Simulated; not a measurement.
**The In2Te2 monolayer under a gate**

Aim: charge, voltage and capacitance of the In2Te2 monolayer in a field-effect set-up.

Main program and level: unnamed code; plane-wave DFT, PBE-D3(BJ), built-in PAW.

## Step 1: Starting point

The cell holds 4 atoms: 2 Te and 2 In. Cell: a = 4.415 Å, b = 4.415 Å, c = 41.599 Å, α = 90.0°, β = 90.0°, γ = 120.0°. Vacuum lies along c.

## Step 2: Relaxing the slab

The starting cell is a guess, so the in-plane lattice and the atoms are relaxed first, with the slab cut off from its images along the normal.

File input.yaml:

```yaml
crystal:
  lattice:
    - [4.4148, 0.0, 0.0]
    - [-2.2074, 3.8233289526, 0.0]
    - [0.0, 0.0, 41.5993335024]
  atoms:
    - { symbol: Te, position: [0.3333333333, 0.6666666667, 0.4363050672] }
    - { symbol: In, position: [0.0, 0.0, 0.4658648377] }
    - { symbol: In, position: [0.0, 0.0, 0.5341351623] }
    - { symbol: Te, position: [0.3333333333, 0.6666666667, 0.5636949328] }
  periodic: [true, true, false]
kpoints:
  mp_grid: { grid: [12, 12, 1] }
hamiltonian:
  xc: pbe
  dispersion: d3bj
scf:
  occupations: { method: fermi_dirac, width: 0.05 }
  convergence: { dr2_threshold: 1.0e-09 }
relax:
  f_tol: 0.004
  max_steps: 90
  cell: {}
output:
  write_potential: true
  write_density: true
  volumetric_format: npy
```

The run is started by

```bash
$ dft run input.yaml --threads 4 --pin off --max-ram 16384MiB --backend cpu --events-out ev --progress --plain --runs-dir out
```

Numbers of over 12 decimals in the logs are rounded to 6 here.

Log:

```text
Warning: relax.cell: scf.convergence.dr2_threshold = 1e-9 eV is looser than the 1.7088933818e-10 eV advised for a relaxation that steers and ends on the stress (1e-10 eV for each atom of the cell: 4, times the square of relax.cell.stress_2d_tol = 0.05 N/m over 15.3 Å (the atoms' height at the walk's start and 5 Å past either face), 3.268e-2 GPa, over a crystal's default 0.05). What an SCF threshold leaves in a stress goes as its square root, and in the free energy as the threshold itself, and one threshold admits the most on a small cell: [figures from the program's tests cut] Set scf.convergence.dr2_threshold to 1.7088933818e-10 eV or tighter. [rest of the remark cut]
Engine: dft, aarch64-unknown-linux-gnu
Pseudopotentials: kind: paw
Pseudopotential: Te, paw, valence charge 16, recommended cutoff 420 eV (normal), Te.paw
Pseudopotential: In, paw, valence charge 13, recommended cutoff 420 eV (normal), In.paw
Functional definition: PBE
  parameter kappa = 0.804
  parameter beta = 0.066725
  exchange = pbe_x(kappa = kappa, mu = beta*pi^2/3)
  correlation = pbe_c(beta = beta)
Crystal: 4 atoms, lattice volume = 702.165 Å³
Basis set: ecut = 420 eV, 13837 PW (Γ), exchange–correlation on 60×60×576 points (8 copies of the dense FFT grid, shifted against one another)
Bands: 35, of which v1, the nominal top of the filled ones, is band 29 counted from 1 (28 counted from 0)
Symmetry: 12 space group operations
Space group: P-6m2 (ITA 187), of the structure as read, at distance tolerance 8.9e-5 Å
k-points: 19 of 144 (time reversal used)
Non-local potential: Te, projectors of the file, l = 0: 2, l = 1: 2, l = 2: 2, l = 3: 2
Non-local potential: In, projectors of the file, l = 0: 2, l = 1: 2, l = 2: 2, l = 3: 2
PAW form: soft (Blöchl's): semilocal exchange-correlation on the pseudo side does not see the compensation charge
PAW one-centre angular grid: Te, 590 points (default); XC on 64 Gauss nodes
PAW one-centre angular grid: In, 590 points (default); XC on 64 Gauss nodes
Initial density: superposition of atomic densities (neutral atoms: chi_scale 0, normalization atom), corrected by the library's trained network
Initial wavefunctions: pseudopotential atomic-orbital guess
Functional: x = pbe(κ = 0.804, μ = 0.219515), c = pbe(β = 0.066725)
SCF iter   1: F=—  HF=-25157.807766 eV  |F-HF|=—  |Δ(HF+E_count)|=         —  Δρ=9.54e-4  dr2=9.93e-3  ethr=1.77e-3  ⟨swp⟩=13.2  Hψ=4199  notcnv=0
preconditioner: auto → Resta (q_TF=auto, 1.800 Å⁻¹)  ε∞=1.4  [insulator: Δε(μ)=0.876 eV  Ē_g=13.185 eV  σ=0.050 eV  W_gap=1.00  n_scr=76 (ndim 8)  ℏωp=8.6 eV  f_vac=0.773  D(μ)=0.00/eV (n_scr^D=0)  ε∞_Penn≈1.4  vacuum switching on, ρ_ref=1.3e-2 e/Å³]
SCF iter   2: F=—  HF=-25157.806448 eV  |F-HF|=—  |Δ(HF+E_count)|=   1.32e-3  Δρ=3.94e-4  dr2=1.87e-3  ethr=1.71e-5  ⟨swp⟩=4.0  Hψ=1951  notcnv=0  defer=15
SCF iter   3: F=—  HF=-25157.807159 eV  |F-HF|=—  |Δ(HF+E_count)|=   7.11e-4  Δρ=1.87e-4  dr2=9.49e-4  ethr=3.23e-6  ⟨swp⟩=2.7  Hψ=1075  notcnv=0  defer=15
SCF iter   4: F=—  HF=-25157.807285 eV  |F-HF|=—  |Δ(HF+E_count)|=   1.26e-4  Δρ=7.01e-5  dr2=1.10e-4  ethr=1.64e-6  ⟨swp⟩=3.7  Hψ=1314  notcnv=0  defer=15
SCF iter   5: F=—  HF=-25157.807301 eV  |F-HF|=—  |Δ(HF+E_count)|=   1.57e-5  Δρ=2.70e-5  dr2=6.10e-6  ethr=1.90e-7  ⟨swp⟩=2.9  Hψ=1157  notcnv=0  defer=15
SCF iter   6: F=—  HF=-25157.807328 eV  |F-HF|=—  |Δ(HF+E_count)|=   2.70e-5  Δρ=7.19e-6  dr2=3.88e-7  ethr=1.05e-8  ⟨swp⟩=2.5  Hψ=1263  notcnv=0  defer=15
SCF iter   7: F=—  HF=-25157.807444 eV  |F-HF|=—  |Δ(HF+E_count)|=   1.16e-4  Δρ=1.67e-6  dr2=3.14e-8  ethr=6.69e-10  ⟨swp⟩=3.8  Hψ=1584  notcnv=0  defer=15
SCF iter   8: F=-25157.807444 eV  HF=-25157.807444 eV  |F-HF|=2.64e-9  |Δ(HF+E_count)|=   2.94e-8  Δρ=3.03e-7  dr2=6.90e-10  ethr=1.72e-12  ⟨swp⟩=10.6  Hψ=5806  notcnv=0
SCF 1 converged in 8 iterations: F = -25157.807444 eV  dr2 = 6.90e-10
  greatest PAW one-centre occupation: 0.998 electrons in one spin orbital (limit 2), on the Te atom at site 3 (counted from 0), in its partial waves of l = 2
relax step   1: F+E_penalty+E_count = -25157.80744424 eV  Δ(F+E_penalty+E_count) = +0.000e0 eV  max|allowed force component| = 7.631e-1 eV/Å  Δτ_max = 0.0000 Å  P = +0.374 N/m  Ω = 702.165 Å³  fix = [c, alpha, beta]  reactions: c +0.000 N/m  (8 SCF iters, accepted)
Crystal: 4 atoms, lattice volume = 690.110 Å³
Basis set: ecut = 420 eV, 13609 PW (Γ), exchange–correlation on 60×60×576 points (8 copies of the dense FFT grid, shifted against one another)
Initial density: handed on by an earlier stage of this run
Initial wavefunctions: those handed on with the density
iter 1 solved again at ethr=1.82e-4 eV; its pass at ethr=3.10e-3 eV (dr2=1.06e-1 eV) is discarded
SCF iter   1: F=—  HF=-25157.822142 eV  |F-HF|=—  |Δ(HF+E_count)|=         —  Δρ=2.96e-3  dr2=1.07e-1  ethr=1.82e-4  ⟨swp⟩=2.3  Hψ=4832  notcnv=0
preconditioner: auto → Resta (q_TF=auto, 1.806 Å⁻¹)  ε∞=1.5  [insulator: Δε(μ)=1.603 eV  Ē_g=12.940 eV  σ=0.050 eV  W_gap=1.00  n_scr=76 (ndim 8)  ℏωp=8.7 eV  f_vac=0.764  D(μ)=0.00/eV (n_scr^D=0)  ε∞_Penn≈1.5  vacuum switching on, ρ_ref=1.2e-2 e/Å³]
SCF iter   2: F=—  HF=-25157.803957 eV  |F-HF|=—  |Δ(HF+E_count)|=   1.82e-2  Δρ=1.67e-3  dr2=5.67e-2  ethr=1.82e-4  ⟨swp⟩=4.0  Hψ=1262  notcnv=0
SCF iter   3: F=—  HF=-25157.797070 eV  |F-HF|=—  |Δ(HF+E_count)|=   6.89e-3  Δρ=9.62e-4  dr2=1.82e-2  ethr=9.78e-5  ⟨swp⟩=4.7  Hψ=1516  notcnv=0  defer=11
SCF iter   4: F=—  HF=-25157.794761 eV  |F-HF|=—  |Δ(HF+E_count)|=   2.31e-3  Δρ=4.57e-4  dr2=3.33e-3  ethr=3.13e-5  ⟨swp⟩=1.7  Hψ=797  notcnv=0  defer=12
SCF iter   5: F=—  HF=-25157.794399 eV  |F-HF|=—  |Δ(HF+E_count)|=   3.62e-4  Δρ=1.07e-4  dr2=9.05e-5  ethr=5.74e-6  ⟨swp⟩=2.3  Hψ=910  notcnv=0  defer=12
SCF iter   6: F=—  HF=-25157.794432 eV  |F-HF|=—  |Δ(HF+E_count)|=   3.32e-5  Δρ=2.45e-5  dr2=5.44e-6  ethr=1.56e-7  ⟨swp⟩=3.2  Hψ=1347  notcnv=0  defer=12
SCF iter   7: F=—  HF=-25157.794548 eV  |F-HF|=—  |Δ(HF+E_count)|=   1.16e-4  Δρ=7.47e-6  dr2=4.29e-7  ethr=9.38e-9  ⟨swp⟩=2.8  Hψ=1142  notcnv=0  defer=11
SCF iter   8: F=—  HF=-25157.794548 eV  |F-HF|=—  |Δ(HF+E_count)|=   1.12e-7  Δρ=1.76e-6  dr2=3.18e-8  ethr=7.39e-10  ⟨swp⟩=3.2  Hψ=1371  notcnv=0  defer=11
SCF iter   9: F=—  HF=-25157.794548 eV  |F-HF|=—  |Δ(HF+E_count)|=   3.66e-9  Δρ=7.14e-7  dr2=8.89e-9  ethr=5.48e-11  ⟨swp⟩=3.1  Hψ=1319  notcnv=0  defer=11
SCF iter  10: F=-25157.794548 eV  HF=-25157.794548 eV  |F-HF|=3.57e-10  |Δ(HF+E_count)|=   1.00e-9  Δρ=2.08e-7  dr2=4.23e-10  ethr=1.72e-12  ⟨swp⟩=9.1  Hψ=5018  notcnv=0
SCF 2 converged in 10 iterations: F = -25157.794548 eV  dr2 = 4.23e-10
[...]
SCF iter   4: F=—  HF=-25157.894884 eV  |F-HF|=—  |Δ(HF+E_count)|=   5.92e-4  Δρ=2.48e-4  dr2=8.21e-4  ethr=6.91e-6  ⟨swp⟩=1.8  Hψ=762  notcnv=0
SCF iter   5: F=—  HF=-25157.894773 eV  |F-HF|=—  |Δ(HF+E_count)|=   1.10e-4  Δρ=5.11e-5  dr2=1.57e-5  ethr=1.42e-6  ⟨swp⟩=2.5  Hψ=1070  notcnv=0
SCF iter   6: F=—  HF=-25157.894754 eV  |F-HF|=—  |Δ(HF+E_count)|=   1.96e-5  Δρ=1.24e-5  dr2=7.83e-7  ethr=2.71e-8  ⟨swp⟩=3.3  Hψ=1461  notcnv=0
SCF iter   7: F=—  HF=-25157.894870 eV  |F-HF|=—  |Δ(HF+E_count)|=   1.16e-4  Δρ=7.43e-6  dr2=3.11e-7  ethr=1.35e-9  ⟨swp⟩=2.7  Hψ=1286  notcnv=0
SCF iter   8: F=—  HF=-25157.894870 eV  |F-HF|=—  |Δ(HF+E_count)|=   1.27e-7  Δρ=1.13e-6  dr2=5.60e-9  ethr=5.36e-10  ⟨swp⟩=2.6  Hψ=1235  notcnv=0
SCF iter   9: F=—  HF=-25157.894870 eV  |F-HF|=—  |Δ(HF+E_count)|=   1.42e-9  Δρ=4.82e-7  dr2=1.31e-9  ethr=1.72e-12  ⟨swp⟩=12.3  Hψ=5106  notcnv=0
SCF iter  10: F=-25157.894870 eV  HF=-25157.894870 eV  |F-HF|=1.64e-10  |Δ(HF+E_count)|=  4.95e-10  Δρ=9.35e-8  dr2=4.99e-11  ethr=1.72e-12  ⟨swp⟩=9.1  Hψ=3901  notcnv=0
SCF 3 converged in 10 iterations: F = -25157.894870 eV  dr2 = 4.99e-11
relax step   3: F+E_penalty+E_count = -25157.89486998 eV  Δ(F+E_penalty+E_count) = -8.743e-2 eV  max|allowed force component| = 7.965e-2 eV/Å  Δτ_max = 0.0968 Å  P = -0.723 N/m  Ω = 693.703 Å³  energy of the carried Pulay correction = +3.302e-4 eV  fix = [c, alpha, beta]  reactions: c -0.000 N/m  (10 SCF iters, accepted)
[...]
relax step   4: F+E_penalty+E_count = -25157.90914933 eV  Δ(F+E_penalty+E_count) = -1.428e-2 eV  max|allowed force component| = 5.667e-2 eV/Å  Δτ_max = 0.0478 Å  P = -0.562 N/m  Ω = 680.748 Å³  energy of the carried Pulay correction = +8.489e-4 eV  fix = [c, alpha, beta]  reactions: c -0.000 N/m  (9 SCF iters, accepted)
[...]
relax step   5: F+E_penalty+E_count = -25157.91332559 eV  Δ(F+E_penalty+E_count) = -4.176e-3 eV  max|allowed force component| = 3.699e-2 eV/Å  Δτ_max = 0.0102 Å  P = -0.164 N/m  Ω = 671.838 Å³  energy of the carried Pulay correction = +1.215e-3 eV  fix = [c, alpha, beta]  reactions: c -0.000 N/m  (8 SCF iters, accepted)
[...]
relax step   6: F+E_penalty+E_count = -25157.91375649 eV  Δ(F+E_penalty+E_count) = -4.309e-4 eV  max|allowed force component| = 5.849e-4 eV/Å  Δτ_max = 0.0043 Å  P = -0.010 N/m  Ω = 670.171 Å³  energy of the carried Pulay correction = +1.285e-3 eV  fix = [c, alpha, beta]  reactions: c -0.000 N/m  (6 SCF iters, accepted)
Initial wavefunctions: pseudopotential atomic-orbital guess (no wavefunctions were taken with the density)
iter 1 solved again at ethr=7.00e-7 eV; its pass at ethr=3.10e-3 eV (dr2=4.06e-4 eV) is discarded
SCF iter   1: F=—  HF=-25157.912583 eV  |F-HF|=—  |Δ(HF+E_count)|=         —  Δρ=3.00e-5  dr2=1.04e-6  ethr=7.00e-7  ⟨swp⟩=6.0  Hψ=6947  notcnv=0
preconditioner: auto → Resta (q_TF=auto, 1.815 Å⁻¹)  ε∞=1.5  [insulator: Δε(μ)=1.620 eV  Ē_g=13.129 eV  σ=0.050 eV  W_gap=1.00  n_scr=78 (ndim 8)  ℏωp=8.8 eV  f_vac=0.767  D(μ)=0.00/eV (n_scr^D=0)  ε∞_Penn≈1.5  vacuum switching on, ρ_ref=1.3e-2 e/Å³]
SCF iter   2: F=—  HF=-25157.912518 eV  |F-HF|=—  |Δ(HF+E_count)|=   6.51e-5  Δρ=1.38e-5  dr2=2.14e-7  ethr=1.80e-9  ⟨swp⟩=3.9  Hψ=1677  notcnv=0
SCF iter   3: F=—  HF=-25157.912519 eV  |F-HF|=—  |Δ(HF+E_count)|=   3.31e-7  Δρ=2.90e-6  dr2=9.45e-9  ethr=3.69e-10  ⟨swp⟩=3.0  Hψ=1335  notcnv=0
SCF iter   4: F=—  HF=-25157.912519 eV  |F-HF|=—  |Δ(HF+E_count)|=   1.89e-8  Δρ=3.64e-7  dr2=2.13e-9  ethr=1.72e-12  ⟨swp⟩=17.8  Hψ=5771  notcnv=0
SCF iter   5: F=—  HF=-25157.912519 eV  |F-HF|=—  |Δ(HF+E_count)|=  2.18e-11  Δρ=2.17e-7  dr2=1.35e-9  ethr=1.72e-12  ⟨swp⟩=9.6  Hψ=3826  notcnv=0
SCF iter   6: F=-25157.912519 eV  HF=-25157.912519 eV  |F-HF|=4.37e-11  |Δ(HF+E_count)|=  1.96e-10  Δρ=9.18e-8  dr2=1.36e-10  ethr=1.72e-12  ⟨swp⟩=8.4  Hψ=3407  notcnv=0
SCF 7 converged in 6 iterations: F = -25157.912519 eV  dr2 = 1.36e-10
relax step   7: F+E_penalty+E_count = -25157.91251856 eV  Δ(F+E_penalty+E_count) = +1.238e-3 eV  max|allowed force component| = 4.915e-4 eV/Å  Δτ_max = 0.0000 Å  P = -0.013 N/m  Ω = 670.171 Å³  fix = [c, alpha, beta]  reactions: c -0.000 N/m  stress off target by 1.31e-2 N/m on what of the cell is left free  SCF on the basis re-selected at this cell (its energy is not comparable with the rows above)  (6 SCF iters)
basis re-selected at this cell: Δ(F+E_penalty+E_count) = +1.238e-3 eV, ΔP = -0.003 N/m vs the last step (what re-selecting the basis moved, of the pressure what is left beyond the Pulay correction that the steps carried, after the strain that the cell walked since its last selection, with what the two solves' SCF thresholds leave and, on support functions, any second-order correction that the steps lacked; it is no m [...]
WARN: The output density's exchange-correlation potential varies sharply where the density is thin. Do not read a vacuum level from v_tot or v_xc, or from such a field of the output density. On a cell that repeats whose density bears no net charge and no dipole along the vacuum's axis use v_es (v_loc + v_h of the components); under efield.dipole_correction with no amplitude use v_es + v_field, which holds any externa [...]
SCF converged after 6 iterations
Free energy (F): -25157.912519 eV
Harris-Foulkes:  -25157.912519 eV  (|F-HF|=4.37e-11)
Internal energy: -25157.912519 eV  (E = F + TS)
E sigma→0 (E₀):  -25157.912519 eV
Entropy (-TS):   -0.000000 eV (-0.000 meV/atom)
Fermi energy:    -4.602741 eV
--- Per-component energies (eV) ---
  E_band       = -1385.431679
  E_kinetic    = 845.325163
  E_local      = -151379.743318  (includes V_loc(G=0)·N_el)
  E_nonlocal   = 113.619759
  E_hartree    = 75403.677215
  E_xc         = -678.226545
  E_vxc        = -405.416538  (∫ρ·V_xc dr)
  E_paw        = -17634.364325  (= ΣΔE_a)
  E_vpaw       = -1366.572888  (= ΣTr[D̂ρ^β])
  E_aug_tail   = -0.000312  (compensation charges beyond the density's cutoff)
  E_ewald      = 68172.759262
  E_disp       = -0.959418  (pairwise vdW)
  E_smearing   = -0.000000  (= −TS)
  E_closure    = 0.000000  (closes the sum)
  Σ components = -25157.912519   (vs F -25157.912519, Δ=0.00e0)
--- Forces (eV/Å), atoms counted from 1 ---
  atom   1  Te     0.00000000     0.00000000     0.00007978
  atom   2  In    -0.00000000    -0.00000000    -0.00049155
  atom   3  In    -0.00000000    -0.00000000     0.00049155
  atom   4  Te     0.00000000     0.00000000    -0.00007978
  max |Σ_I F_I| component: 2.95e-17 eV/Å
--- 2D stress c σ (N/m, compression-positive) ---
       -0.013121       0.000000       0.000000
        0.000000      -0.013121       0.000000
        0.000000       0.000000       0.000000
  P = ½ c Tr σ = -0.0131 N/m
--- Band table (eV; the first three rows and the last of 19) ---
  k-point 0: bands = [... 25 lower, -5.7202, -5.6091, -5.6091, -5.5102, -3.8417, -2.9755, -1.5230, -1.5230, ... 2 higher]
  k-point 1: bands = [... 25 lower, -6.0500, -5.8189, -5.6951, -5.4626, -3.4692, -2.6107, -1.7664, -1.4229, ... 2 higher]
  k-point 2: bands = [... 25 lower, -6.7150, -6.0620, -5.9103, -5.4810, -3.0554, -2.6388, -1.5201, -1.2129, ... 2 higher]
  k-point 18: bands = [... 25 lower, -8.0128, -7.0584, -6.7578, -6.5522, -3.1474, -3.0371, -1.5481, -0.9944, ... 2 higher]
  the weakly bound empty levels are not read free of the cell's end (no_gap_told)
--- Relaxed structure (6 steps of the walk, 5 accepted, 1 SCFs on fresh bases) ---
  F+E_penalty+E_count = -25157.91251856 eV   max|allowed force component| = 4.915e-4 eV/Å   (the final SCF, on the basis selected at the relaxed cell)
  cell:  # Å, volume = 670.1710 Å³
    - [4.313048, 0.0, 0.0]
    - [-2.156524, 3.735209, 0.0]
    - [0.0, 0.0, 41.5993335024]
  atoms:
    - { symbol: Te, position: [0.333333, 0.666667, 0.432686] }
    - { symbol: In, position: [0, -2.775557561562891e-17, 0.466479] }
    - { symbol: In, position: [0, -2.775557561562891e-17, 0.533521] }
    - { symbol: Te, position: [0.333333, 0.666667, 0.567314] }
```

The job ended after 95 s (4 threads of Arm Neoverse V1, shared host; peak memory 1.1 GiB; 6.2 min of CPU time).

Step by step:

```tsv
step	energy less that of the first step (eV)	largest force component (eV/Å)	volume (Å³)
1	0.0000	0.7631	702.16
2	0.0129	1.1835	690.11
3	-0.0874	0.0796	693.70
4	-0.1017	0.0567	680.75
5	-0.1059	0.0370	671.84
6	-0.1063	0.0006	670.17
7*	-0.1051	0.0005	670.17
```

Relaxation steps marked * repeat the geometry before them on a plane-wave basis chosen anew for their cell, so energy and pressure can jump there. Relaxation step 2 was tried and not accepted.

The run keeps the 12 symmetry operations that it works with, so distortions that break them were not tested.

```tsv
cell as run	before	after	change
a (Å)	4.415	4.313	-2.3 %
b (Å)	4.415	4.313	-2.3 %
```

The atoms that moved most (Å, along periodic axes as changes of fractional coordinates times the final cell, across vacuum about the mean position):

```tsv
atom	dx	dy	dz	length
Te1	0.000	0.000	-0.151	0.151
Te4	0.000	0.000	0.151	0.151
In2	0.000	0.000	0.026	0.026
In3	0.000	0.000	-0.026	0.026
```

The relaxed structure:

```xyz
4
Lattice="4.3130 0.0000 0.0000 -2.1565 3.7352 0.0000 0.0000 0.0000 41.5993" Properties=species:S:1:pos:R:3
Te    0.0000    2.4901   17.9994
In    0.0000    0.0000   19.4052
In    0.0000    0.0000   22.1941
Te    0.0000    2.4901   23.5999
```

The lattice constant a goes from 4.415 to 4.313 Å.

[end of part 1 of 4]

[Logs are printed without paths, hosts, clocks, repeated set-up lines and the standing remarks that a program may print on its own settings, such as how far it seeks lower states.]

[Hosts, paths, dates, database ids (printed as entryN), source tags and the programs' standing remarks are cut or masked in the printed files.]

[Maps of the electrostatic potential energy from the program leave out the sawtooth potential of an applied field or a dipole correction, so their vacuum need not be flat; planar profiles and work functions include it.]
